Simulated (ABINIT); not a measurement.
Records of electronic-structure calculations.

### CdSiS3 (Pm-3m): zone-centre phonons

It takes space group Pm-3m (No. 221, cubic). The conventional cell has a = 4.508 Å, b = 4.508 Å, c = 4.508 Å, α = 90.00°, β = 90.00°, γ = 90.00°. Nearest to Cd lie 12 S at 3.19 Å. Nearest to Si lie 6 S at 2.25 Å. S has 2 Si at 2.25 Å and 4 Cd at 3.19 Å nearest. Farther neighbours and most contacts between anions are not listed.

```yaml
method: DFT PBEsol, scalar-relativistic, plane waves, PseudoDojo norm-conserving pseudopotentials
program: ABINIT 10.8.3
settings_of_one_run: cutoff 47 Ha, 6×6×6 k-mesh, nonlocal form spherical harmonics, Gaussian occupations, smearing width 0.01 Ha, q point (0, 0, 0), tolvrs 1.00e-10
notes: The structure was built from a prototype and need not be the compound’s stable phase. In a metal the frequencies hang on the k mesh and the smearing, most of all near Kohn anomalies.
space_group_after_relaxation: Pm-3m
volume_per_atom: 18.3 Å³
highest_optical_zone_centre_mode_no_lo_to_term: 386.4 cm⁻¹
lowest_optical_zone_centre_mode: -185.2 cm⁻¹
imaginary_optical_modes_at_the_zone_centre_no_q_mesh_in_this_session: yes
```

At the PBEsol level the optical modes of CdSiS3 (Pm-3m) at the zone centre run from 185i to 386 cm⁻¹, so the structure is a saddle point, with 9 modes beyond 10i cm⁻¹ there. These are harmonic frequencies at zero temperature: anharmonic shifts and linewidths and thermal expansion are left out.

Wall times in the study that this comes from, which may hold more runs than are used here (ABINIT, PBEsol, CdSiS3, 5 atoms), on shared hosts:

| run | k-mesh | cutoff | hardware | runs | wall time |
| --- | --- | --- | --- | --- | --- |
| single point | 4×4×4 | 47 Ha | 4 MPI ranks of Arm Neoverse V1 | 1 | 44 s |
| relax cell and atoms | 4×4×4 | 46 Ha | 4 MPI ranks of Arm Neoverse V1 | 1 | 3.5 min |
| relax cell and atoms | 6×6×6 | 57 Ha | 4 MPI ranks of Arm Neoverse V1 | 1 | 5.1 min |
| single point | 6×6×6 | 47 Ha | 4 MPI ranks of Arm Neoverse V1 | 1 | 97 s |
| zone-centre linear response | 6×6×6 | 47 Ha | 4 MPI ranks of Arm Neoverse V1 | 1 | 11 min |
| zone-centre analysis | 6×6×6 | 47 Ha | 1 thread of Arm Neoverse V1 | 2 | 0.51 to 0.52 s each |

Each time is that of one step. Some steps read the files of earlier runs, which need not all be listed here.

[Host names and launcher messages were left out of these logs when they were recorded.]

[Logs are printed without paths, hosts, clocks, repeated set-up lines and the standing remarks that a program may print on its own settings, such as how far it seeks lower states.]

[Hosts, paths, dates, database ids (printed as entryN), source tags and the programs' standing remarks are cut or masked in the printed files.]
